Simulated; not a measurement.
## Pd3PbC (Pm-3m): following an unstable mode

Which phase does Pd3PbC (Pm-3m) fall into along its unstable mode, and how much energy does it gain?

Method: DFT PBEsol, scalar-relativistic, plane waves, PAW; PAW set soft_1.

### Step 1. Set-up

The structure is cubic, space group Pm-3m (No. 221). The conventional cell has a = 4.221 Å, b = 4.221 Å, c = 4.221 Å, α = 90.00°, β = 90.00°, γ = 90.00°. Pd has 2 C at 2.11 Å and 8 Pd at 2.98 Å and 4 Pb at 2.98 Å nearest. Nearest to Pb lie 12 Pd at 2.98 Å. Nearest to C lie 6 Pd at 2.11 Å. Farther neighbours are not listed.

### Step 2. Response at finite wavevector

The cell comes from relaxations at this level that are not shown. Stability and thermal properties need the whole zone. Linear response on a 4×4×4 q mesh gives force constants as far as a supercell of that size would.

input.yaml reads:

```yaml
crystal:
  lattice:
    - [4.2208841651, 0.0, 0.0]
    - [0.0, 4.2208841651, 0.0]
    - [0.0, 0.0, 4.2208841651]
  atoms:
    - { symbol: Pd, position: [0.0, 0.5, 0.5] }
    - { symbol: Pd, position: [0.5, 0.5, 0.0] }
    - { symbol: Pd, position: [0.5, 0.0, 0.5] }
    - { symbol: Pb, position: [0.0, 0.0, 0.0] }
    - { symbol: C, position: [0.5, 0.5, 0.5] }
kpoints:
  mp_grid: { grid: [8, 8, 8] }
hamiltonian:
  xc: pbesol
  pseudopotentials: { kind: paw, paw: { folder: soft_1 }, xc_functional: pbe }
scf:
  occupations: { method: methfessel_paxton, width: 0.2 }
output:
  eigenvalues: true
phonons:
  method: dfpt
  qmesh: [4, 4, 4]
  temperatures: { t_max: 1000, t_step: 50 }
  qpath:
    path:
      - [[0.0, 0.0, 0.0], [0.0, 0.5, 0.0], [0.5, 0.5, 0.0], [0.0, 0.0, 0.0], [0.5, 0.5, 0.5], [0.0, 0.5, 0.0]]
      - [[0.5, 0.5, 0.5], [0.5, 0.5, 0.0]]
    npoints: 10
```

Run with:

```console
$ dft run input.yaml --threads 4 --pin off --max-ram 10240MiB --backend cpu --events-out ev --progress --plain --runs-dir out
```

Numbers of over 12 decimals in the logs are rounded to 6 here.

Log:

```text
Engine: dft, aarch64-unknown-linux-gnu
Pseudopotentials: kind: paw
Pseudopotential: Pd, paw, valence charge 18, recommended cutoff 420 eV (normal), soft_1/Pd.paw
Pseudopotential: Pb, paw, valence charge 14, recommended cutoff 420 eV (normal), soft_1/Pb.paw
Pseudopotential: C, paw, valence charge 4, recommended cutoff 420 eV (normal), soft_1/C.paw
Functional definition: PBEsol
  exchange = pbesol_x
  correlation = pbesol_c
Crystal: 5 atoms, lattice volume = 75.199 Å³
Basis set: ecut = 420 eV, 1419 PW (Γ), exchange–correlation on 60×60×60 points (8 copies of the dense FFT grid, shifted against one another)
Bands: 44, of which v1, the nominal top of the filled ones, is band 36 counted from 1 (35 counted from 0)
Symmetry: 48 space group operations
k-points: 35 of 512
Non-local potential: Pd, projectors of the file, l = 0: 2, l = 1: 2, l = 2: 2, l = 3: 1
Non-local potential: Pb, projectors of the file, l = 0: 2, l = 1: 2, l = 2: 2, l = 3: 1
Non-local potential: C, projectors of the file, l = 0: 2, l = 1: 2, l = 2: 1
PAW form: soft (Blöchl's): semilocal exchange-correlation on the pseudo side does not see the compensation charge
PAW frozen core: Pd, regenerated for the run's functional, and the local potential with it (the file was generated under x = pbe(κ = 0.804, μ = 0.219515), c = pbe(β = 0.066725))
PAW frozen core: Pb, regenerated for the run's functional, and the local potential with it (the file was generated under x = pbe(κ = 0.804, μ = 0.219515), c = pbe(β = 0.066725))
PAW frozen core: C, regenerated for the run's functional, and the local potential with it (the file was generated under x = pbe(κ = 0.804, μ = 0.219515), c = pbe(β = 0.066725))
PAW one-centre angular grid: Pd, 590 points (default); XC on 64 Gauss nodes
PAW one-centre angular grid: Pb, 590 points (default); XC on 64 Gauss nodes
PAW one-centre angular grid: C, 110 points (default); XC on 64 Gauss nodes
Initial density: superposition of atomic densities (chi_scale 0.1, normalization cell, long waves kept (reshape's long-wave potential 0.00 eV rms))
Initial wavefunctions: pseudopotential atomic-orbital guess
Functional: x = pbesol(κ = 0.804, μ = 0.123457), c = pbesol(β = 0.046)
SCF iter   1: F=—  HF=-32728.992921 eV  |F-HF|=—  |Δ(HF+E_count)|=         —  Δρ=1.73e-1  dr2=2.82e1  ethr=3.10e-3  ⟨swp⟩=6.5  Hψ=6089  notcnv=0
preconditioner: auto → Kerker (q_TF=auto, 2.709 Å⁻¹)  [metal: Δε(μ)=0.007 eV  Ē_g=11.090 eV  σ=0.200 eV  W_gap=0.03  n_scr=26 (ndim 8)  ℏωp=29.7 eV  f_vac=0.000  D(μ)=7.41/eV (n_scr^D=92)]
SCF iter   2: F=—  HF=-32724.618723 eV  |F-HF|=—  |Δ(HF+E_count)|=    4.37e0  S|Δr|=    0.00e0  Δρ=8.13e-2  dr2=6.71e0  ethr=3.10e-3  ⟨swp⟩=2.0  Hψ=3153  notcnv=0  defer=69
SCF iter   3: F=—  HF=-32723.205267 eV  |F-HF|=—  |Δ(HF+E_count)|=    1.41e0  S|Δr|=    0.00e0  Δρ=1.47e-2  dr2=1.99e-1  ethr=3.10e-3  ⟨swp⟩=2.0  Hψ=2531  notcnv=0  defer=72
SCF iter   4: F=—  HF=-32723.169829 eV  |F-HF|=—  |Δ(HF+E_count)|=   3.54e-2  S|Δr|=    0.00e0  Δρ=2.99e-3  dr2=4.00e-3  ethr=2.76e-4  ⟨swp⟩=1.3  Hψ=1860  notcnv=0  defer=72
SCF iter   5: F=—  HF=-32723.170040 eV  |F-HF|=—  |Δ(HF+E_count)|=   2.11e-4  S|Δr|=    0.00e0  Δρ=5.24e-4  dr2=2.82e-4  ethr=5.55e-6  ⟨swp⟩=2.2  Hψ=2279  notcnv=0  defer=72
SCF iter   6: F=—  HF=-32723.170031 eV  |F-HF|=—  |Δ(HF+E_count)|=   9.79e-6  S|Δr|=    0.00e0  Δρ=1.60e-4  dr2=3.40e-5  ethr=3.92e-7  ⟨swp⟩=2.1  Hψ=2008  notcnv=0  defer=72
SCF iter   7: F=—  HF=-32723.170028 eV  |F-HF|=—  |Δ(HF+E_count)|=   2.65e-6  S|Δr|=    0.00e0  Δρ=4.25e-5  dr2=2.89e-6  ethr=4.72e-8  ⟨swp⟩=2.3  Hψ=2029  notcnv=0  defer=72
SCF iter   8: F=—  HF=-32723.170019 eV  |F-HF|=—  |Δ(HF+E_count)|=   8.69e-6  S|Δr|=    0.00e0  Δρ=8.94e-6  dr2=4.09e-8  ethr=4.01e-9  ⟨swp⟩=2.1  Hψ=2198  notcnv=0  defer=72
SCF iter   9: F=—  HF=-32723.170019 eV  |F-HF|=—  |Δ(HF+E_count)|=   1.70e-9  S|Δr|=    0.00e0  Δρ=1.73e-6  dr2=2.09e-9  ethr=5.69e-11  ⟨swp⟩=2.0  Hψ=2254  notcnv=0  defer=72
SCF iter  10: F=—  HF=-32723.170019 eV  |F-HF|=—  |Δ(HF+E_count)|=  6.18e-11  S|Δr|=    0.00e0  Δρ=4.04e-7  dr2=6.95e-11  ethr=2.91e-12  ⟨swp⟩=2.0  Hψ=2101  notcnv=0  defer=72
SCF iter  11: F=-32723.170019 eV  HF=-32723.170019 eV  |F-HF|=1.09e-11  |Δ(HF+E_count)|=    0.00e0  S|Δr|=    0.00e0  Δρ=1.02e-7  dr2=7.24e-12  ethr=1.00e-12  ⟨swp⟩=12.7  Hψ=8384  notcnv=0
SCF 1 converged in 11 iterations: F = -32723.170019 eV  dr2 = 7.24e-12
  greatest PAW one-centre occupation: 0.999 electrons in one spin orbital (limit 2), on the Pd atom at site 1 (counted from 0), in its partial waves of l = 0
Initial density: read from a saved state, or passed on in memory by an earlier SCF of this step, an earlier step, the calling program or the single point that the run made first
iter 1 solved again at ethr=1.63e-8 eV; its pass at ethr=3.10e-3 eV (dr2=1.17e-5 eV) is discarded
SCF iter   1: F=—  HF=-32723.170021 eV  |F-HF|=—  |Δ(HF+E_count)|=         —  Δρ=3.77e-7  dr2=1.81e-10  ethr=1.63e-8  ⟨swp⟩=3.8  Hψ=10095  notcnv=0
eigensolver tolerance schedule: the retry pair's looser diagonalisation over-reported the residual by 64815.61 of it (diagonalisation noise at 0.52 of the residual, at the tolerance the schedule requests for it); recorded, not acted on — ethr = c·dr2/N_el stays at c = 1.0e-1
preconditioner: auto → Kerker (q_TF=auto, 2.709 Å⁻¹)  [metal: Δε(μ)=0.013 eV  Ē_g=11.377 eV  σ=0.200 eV  W_gap=0.06  n_scr=26 (ndim 8)  ℏωp=29.7 eV  f_vac=0.000  D(μ)=2.84/eV (n_scr^D=26)]
SCF iter   2: F=—  HF=-32723.170019 eV  |F-HF|=—  |Δ(HF+E_count)|=   2.04e-6  S|Δr|=    0.00e0  Δρ=1.27e-7  dr2=1.64e-11  ethr=1.00e-12  ⟨swp⟩=3.6  Hψ=3568  notcnv=0
SCF iter   3: F=-32723.170019 eV  HF=-32723.170019 eV  |F-HF|=1.09e-11  |Δ(HF+E_count)|=  1.09e-11  S|Δr|=    0.00e0  Δρ=8.88e-8  dr2=8.56e-12  ethr=1.00e-12  ⟨swp⟩=5.2  Hψ=4026  notcnv=0
SCF 2 converged in 3 iterations: F = -32723.170019 eV  dr2 = 8.56e-12
  greatest PAW one-centre occupation: 0.999 electrons in one spin orbital (limit 2), on the Pd atom at site 0 (counted from 0), in its partial waves of l = 0
phonons: the bands overlap, so this run is a metal and interpolates without the dipole-dipole term. If the crystal is really an insulator or semiconductor, its LO-TO splitting is missing
NSCF: frozen V_eff on 35 k-points
NSCF: frozen V_eff on 125 k-points
DFPT response loops at q = (0, 0, 0) (fractional): preconditioner auto → Kerker (q_TF=auto, 2.709 Å⁻¹) (partly filled bands, converged f_vac=0.000); β = 1.00, the filter's whole step (`scf.mixing.beta` (0.50) is not read by the response loops under this deck's `scf.mixing.preconditioner`; to damp them name `kerker` or `kerker_dos`, under which they read `scf.mixing.beta`, and type it under 1.00, their step now; both keys bind the ground state too); Broyden in place of MSR1
NSCF: frozen V_eff on 400 k-points
DFPT response loops at q = (0, 0, 0.25) (fractional): mixed as the last ones told, above
NSCF: frozen V_eff on 250 k-points
DFPT response loops at q = (0, 0, -0.5) (fractional): mixed as the last ones told, above
NSCF: frozen V_eff on 640 k-points
DFPT response loops at q = (0, 0.25, 0.25) (fractional): mixed as the last ones told, above
NSCF: frozen V_eff on 400 k-points
DFPT response loops at q = (0, 0.25, -0.5) (fractional): mixed as the last ones told, above
NSCF: frozen V_eff on 250 k-points
DFPT response loops at q = (0, -0.5, -0.5) (fractional): mixed as the last ones told, above
NSCF: frozen V_eff on 1024 k-points
DFPT response loops at q = (0.25, 0.25, 0.25) (fractional): mixed as the last ones told, above
NSCF: frozen V_eff on 640 k-points
DFPT response loops at q = (0.25, 0.25, -0.5) (fractional): mixed as the last ones told, above
NSCF: frozen V_eff on 400 k-points
DFPT response loops at q = (0.25, -0.5, -0.5) (fractional): mixed as the last ones told, above
NSCF: frozen V_eff on 250 k-points
DFPT response loops at q = (-0.5, -0.5, -0.5) (fractional): mixed as the last ones told, above
SCF converged after 11 iterations
Stability not checked: this state was not tested for a lower state beside it, because cold or Methfessel-Paxton smearing, or corrected tetrahedra, fill the levels in a way that the test cannot read (fill_not_monotonic; see scf.lower_state_search)
Free energy (F): -32723.170019 eV
Harris-Foulkes:  -32723.170019 eV  (|F-HF|=1.09e-11)
Internal energy: -32723.174842 eV  (E = F + TS)
E sigma→0 (E₀):  -32723.171225 eV
Entropy (-TS):   0.004823 eV (0.965 meV/atom)
Fermi energy:    17.339798 eV
--- Per-component energies (eV) ---
  E_band       = -479.951817
  E_kinetic    = 1725.053660
  E_local      = -7169.232314  (includes V_loc(G=0)·N_el)
  E_nonlocal   = 1452.229091
  E_hartree    = 2897.593826
  E_xc         = -663.709297
  E_vxc        = -720.130305  (∫ρ·V_xc dr)
  E_paw        = -21577.905562  (= ΣΔE_a)
  E_vpaw       = -1563.060513  (= ΣTr[D̂ρ^β])
  E_aug_tail   = 0.000645  (compensation charges beyond the density's cutoff)
  E_ewald      = -9388.195737
  E_core_change = 0.990846  (= ΣΔE_core)
  E_smearing   = 0.004823  (= −TS)
  E_closure    = -0.000000  (closes the sum)
  Σ components = -32723.170019   (vs F -32723.170019, Δ=0.00e0)
--- Band table (eV; the first three rows and the last of 35) ---
  k-point 0: bands = [... 32 lower, 16.2090, 16.2090, 16.2090, 16.2156, 17.8035, 18.9118, 18.9118, 18.9118, ... 4 higher]
  k-point 1: bands = [... 32 lower, 16.1337, 16.2092, 16.3912, 16.3912, 17.5682, 19.1339, 19.1339, 19.3029, ... 4 higher]
  k-point 2: bands = [... 32 lower, 15.9035, 16.2097, 16.8248, 16.8248, 17.6331, 19.6209, 19.6882, 19.6882, ... 4 higher]
  k-point 34: bands = [... 32 lower, 15.3290, 16.0872, 16.0872, 16.0872, 16.4023, 18.9251, 18.9251, 18.9251, ... 4 higher]
--- Phonons (Γ-DFPT): 4 representative perturbations + reference (Σ response iterations 14) ---
  ASR residual: 7.760e-5 → 0.000e0 eV/Å²; symmetrization residual: 3.384e-6 eV/Å²
  ASR residual per site (eV/Å²): 7.76e-5 7.76e-5 7.76e-5 1.24e-5 9.34e-6
  Γ frequencies (cm⁻¹): -31.44 -31.44 -31.44 0.00 0.00 0.00 68.33 68.33 68.33 97.08 97.08 97.08 305.91 305.91 305.91
--- Phonons (arbitrary-q DFPT): 10 irreducible q on the 4×4×4 mesh ---
  q = [0.0000, 0.0000, 0.0000] (star 1, of the zone-centre solve; hermiticity 8.16e-7, symmetrization 4.95e-12): -31.44 -31.44 -31.44 0.00 0.00 0.00 68.33 68.33 68.33 97.08 97.08 97.08 305.91 305.91 305.91
  q = [0.0000, 0.0000, 0.2500] (star 6, 9 solved perturbations in 1560 linear systems a pass and spin channel, the states on 200 of 512 k-point pairs; hermiticity 7.30e-7, symmetrization 2.38e-12): -42.26 -42.26 32.30 45.55 45.55 62.12 71.82 71.82 89.58 93.88 93.88 127.19 326.21 326.21 448.20
  q = [0.0000, 0.0000, -0.5000] (star 3, 9 solved perturbations in 975 linear systems a pass and spin channel, the states on 125 of 512 k-point pairs; hermiticity 4.39e-7, symmetrization 3.51e-12): 28.25 36.00 36.00 56.87 56.87 75.06 90.43 90.43 92.94 94.89 94.89 138.20 336.26 336.26 522.30
  q = [0.0000, 0.2500, 0.2500] (star 12, 9 solved perturbations in 2460 linear systems a pass and spin channel, the states on 320 of 512 k-point pairs; hermiticity 5.71e-7, symmetrization 5.26e-13): -53.00 -48.62 13.34 44.56 61.10 64.69 64.85 89.37 92.36 99.22 114.36 133.43 328.19 435.41 466.60
  q = [0.0000, 0.2500, -0.5000] (star 12, 15 solved perturbations on 200 of 512 k-point pairs; hermiticity 5.19e-7, symmetrization 6.79e-14): -27.32 31.21 34.97 38.41 40.87 53.33 80.79 87.41 97.44 102.21 112.08 147.58 339.20 459.66 531.97
  q = [0.0000, -0.5000, -0.5000] (star 3, 9 solved perturbations in 975 linear systems a pass and spin channel, the states on 125 of 512 k-point pairs; hermiticity 4.99e-7, symmetrization 5.80e-13): -31.21 -31.21 22.39 22.39 34.39 52.31 77.94 83.62 101.64 101.64 109.91 161.99 354.31 541.53 541.53
  q = [0.2500, 0.2500, 0.2500] (star 8, 4 solved perturbations in 1376 linear systems a pass and spin channel, the states on 512 of 512 k-point pairs; hermiticity 3.08e-7, symmetrization 9.85e-13): -49.59 -9.00 -9.00 39.00 59.74 59.74 84.47 101.91 101.91 104.65 104.65 157.39 434.89 466.29 466.29
  q = [0.2500, 0.2500, -0.5000] (star 12, 9 solved perturbations in 2460 linear systems a pass and spin channel, the states on 320 of 512 k-point pairs; hermiticity 3.15e-7, symmetrization 1.51e-12): -3.35 4.74 21.71 45.13 47.42 56.13 97.59 101.25 104.01 106.99 111.18 172.77 461.67 468.52 537.17
  q = [0.2500, -0.5000, -0.5000] (star 6, 9 solved perturbations in 1560 linear systems a pass and spin channel, the states on 200 of 512 k-point pairs; hermiticity 4.21e-7, symmetrization 3.00e-13): 11.64 11.64 28.43 53.65 53.65 63.33 104.61 107.91 109.33 109.33 113.10 192.00 474.52 544.48 544.48
  q = [-0.5000, -0.5000, -0.5000] (star 1, 4 solved perturbations in 350 linear systems a pass and spin channel, the states on 125 of 512 k-point pairs; hermiticity 4.79e-7, symmetrization 3.23e-12): 22.80 22.80 22.80 74.59 74.59 74.59 115.59 115.59 116.30 116.30 116.30 211.61 553.10 553.10 553.10
  sum rule: each row above includes the acoustic sum rule's correction from the zone centre's row sums; it moved no ω² by more than (0.46 cm⁻¹)²
  mesh force constants: q→R imaginary residual 1.24e-18; ASR residual 7.760e-5 → 0.000e0 eV/Å²; symmetrization residual 8.882e-15 eV/Å²
  interpolated dispersion: 62 rows × 15 modes
  density of states and harmonic sums: on the 16×16×16 q-mesh, interpolated from the force constants of a 4×4×4 supercell (no non-analytic term)
  largest difference from the sums on the solved wave vectors: F 2.78e-2 eV, S 3.62e-5 and C_V 1.01e-5 eV/K
  zero-point energy: 0.134283 eV/cell   skipped modes (ω ≤ 0): 259, of them read as no rigid motion or as one in doubt: 256 (1.596e0 modes/cell left out, lowest -63.51 cm⁻¹)   left out of the sums: 1.06e-1 of the cell's modes: C_V's classical limit lies that fraction below 3 k_B per atom; for a crystal, a wire or a layer, F and S can be off by more, and a phonons.interpolated_qmesh denser along its periods is the remedy for the sampling
```

Run time: 21 min. Hardware: 4 threads of Arm Neoverse V2, shared host; peak memory 3.9 GiB; 84 min of CPU time.

Numbers from this step:

```
volume per atom                                         : 15.04 Å³
gap on the k-mesh                                       : 0 eV
sum-rule residual before enforcement                    : 7.76e-5 eV/Å²
lowest frequency on the path                            : -62.50 cm⁻¹
point group                                             : m-3m
highest frequency on the path or at a solved wavevector : 553.1 cm⁻¹
highest optical mode at the zone centre (no LO-TO term) : 305.9 cm⁻¹
lowest optical zone-centre mode                         : -31.44 cm⁻¹
lowest mode on the q mesh (acoustic modes at Γ apart)   : -53 cm⁻¹
```

Frequencies (cm⁻¹) solved at each irreducible wavevector; negative means imaginary. Frequencies by wavevector, by row:

```
q in reciprocal lattice units  star  mode 1  mode 2  mode 3  mode 4  mode 13  mode 14  mode 15
                        0 0 0     1   -31.4   -31.4   -31.4       0    305.9    305.9    305.9
                     0 0 0.25     6   -42.3   -42.3    32.3    45.5    326.2    326.2    448.2
                     0 0 -0.5     3    28.2      36      36    56.9    336.3    336.3    522.3
                  0 0.25 0.25    12     -53   -48.6    13.3    44.6    328.2    435.4    466.6
                  0 0.25 -0.5    12   -27.3    31.2      35    38.4    339.2    459.7      532
                  0 -0.5 -0.5     3   -31.2   -31.2    22.4    22.4    354.3    541.5    541.5
               0.25 0.25 0.25     8   -49.6      -9      -9      39    434.9    466.3    466.3
               0.25 0.25 -0.5    12    -3.4     4.7    21.7    45.1    461.7    468.5    537.2
               0.25 -0.5 -0.5     6    11.6    11.6    28.4    53.6    474.5    544.5    544.5
               -0.5 -0.5 -0.5     1    22.8    22.8    22.8    74.6    553.1    553.1    553.1
```

Interpolated from a 4×4×4 q mesh. The phonon branches at the labelled points (cm⁻¹):

```
    point  branch 1  branch 2  branch 3  branch 4  branch 12  branch 13  branch 14  branch 15
        Γ       -31       -31       -31         0         97        306        306        306
  halfway       -42       -42        32        46        127        326        326        448
        X        28        36        36        57        138        336        336        522
  halfway       -27        31        35        38        148        339        460        532
        M       -31       -31        22        22        162        354        542        542
  halfway       -53       -49        13        45        133        328        435        467
        Γ       -31       -31       -31         0         97        306        306        306
  halfway       -50        -9        -9        39        157        435        466        466
        R        23        23        23        75        212        553        553        553
  halfway        -3         5        22        45        173        462        468        537
        X        28        36        36        57        138        336        336        522
jump to R        23        23        23        75        212        553        553        553
  halfway        12        12        28        54        192        474        544        544
        M       -31       -31        22        22        162        354        542        542
```

Symmetry leaves 10 wavevectors to solve. The lowest mode among them, the acoustic zeros apart, lies at q = (0, 0.25, 0.25) and is imaginary, 53.0i cm⁻¹, so the energy falls along it. Between them the interpolated path dips to 63i cm⁻¹.

### Step 3. The mode frozen in, largest atomic shift 0 Å

The mode followed lies at Γ with frequency 31.4i cm⁻¹ and is 3-fold degenerate, one of the unstable modes though not the softest. At small amplitude the distorted cell has space group no. 99 by a symmetry search on the positions. The undistorted cell that holds it gives the zero of energy on the same k mesh.

input.yaml, the sections that differ from step 2:

```yaml
output:
  forces: true
  stress: true
  eigenvalues: true
# crystal, kpoints, hamiltonian, scf: as in step 2
# phonons: removed
```

Log:

```text
[...]
Crystal: 5 atoms, lattice volume = 75.199 Å³
Basis set: ecut = 420 eV, 1419 PW (Γ), exchange–correlation on 60×60×60 points (8 copies of the dense FFT grid, shifted against one another)
Bands: 44, of which v1, the nominal top of the filled ones, is band 36 counted from 1 (35 counted from 0)
Symmetry: 48 space group operations
[...]
k-points: 35 of 512
[...]
k-point 0: bands = [... 32 lower, 16.2090, 16.2090, 16.2090, 16.2156, 17.8035, 18.9118, 18.9118, 18.9118, ... 4 higher]
  k-point 1: bands = [... 32 lower, 16.1337, 16.2092, 16.3913, 16.3913, 17.5682, 19.1339, 19.1339, 19.3029, ... 4 higher]
  k-point 2: bands = [... 32 lower, 15.9035, 16.2097, 16.8248, 16.8248, 17.6331, 19.6209, 19.6882, 19.6882, ... 4 higher]
  k-point 34: bands = [... 32 lower, 15.3290, 16.0872, 16.0872, 16.0872, 16.4023, 18.9252, 18.9252, 18.9252, ... 4 higher]
[key lines of the parts left out:]
SCF converged after 8 iterations
Free energy (F): -32723.170019 eV
Fermi energy:    17.339805 eV
P = ⅓ Tr σ = -0.0002 GPa (-0.002 kbar)
```

The job ended after 1.6 s (4 threads; peak memory 0.48 GiB; 5.7 s of CPU time).

This step gave:

| Property | Result |
| --- | --- |
| pressure | -2.04e-4 GPa |
| energy from the undistorted cell | 0 meV/atom |

The run ends at a pressure of 0.00 GPa.

(Continued in part 2 of 3.)

[Logs are printed without paths, hosts, clocks, repeated set-up lines and the standing remarks that a program may print on its own settings, such as how far it seeks lower states.]

[Hosts, paths, dates, database ids (printed as entryN), source tags and the programs' standing remarks are cut or masked in the printed files.]
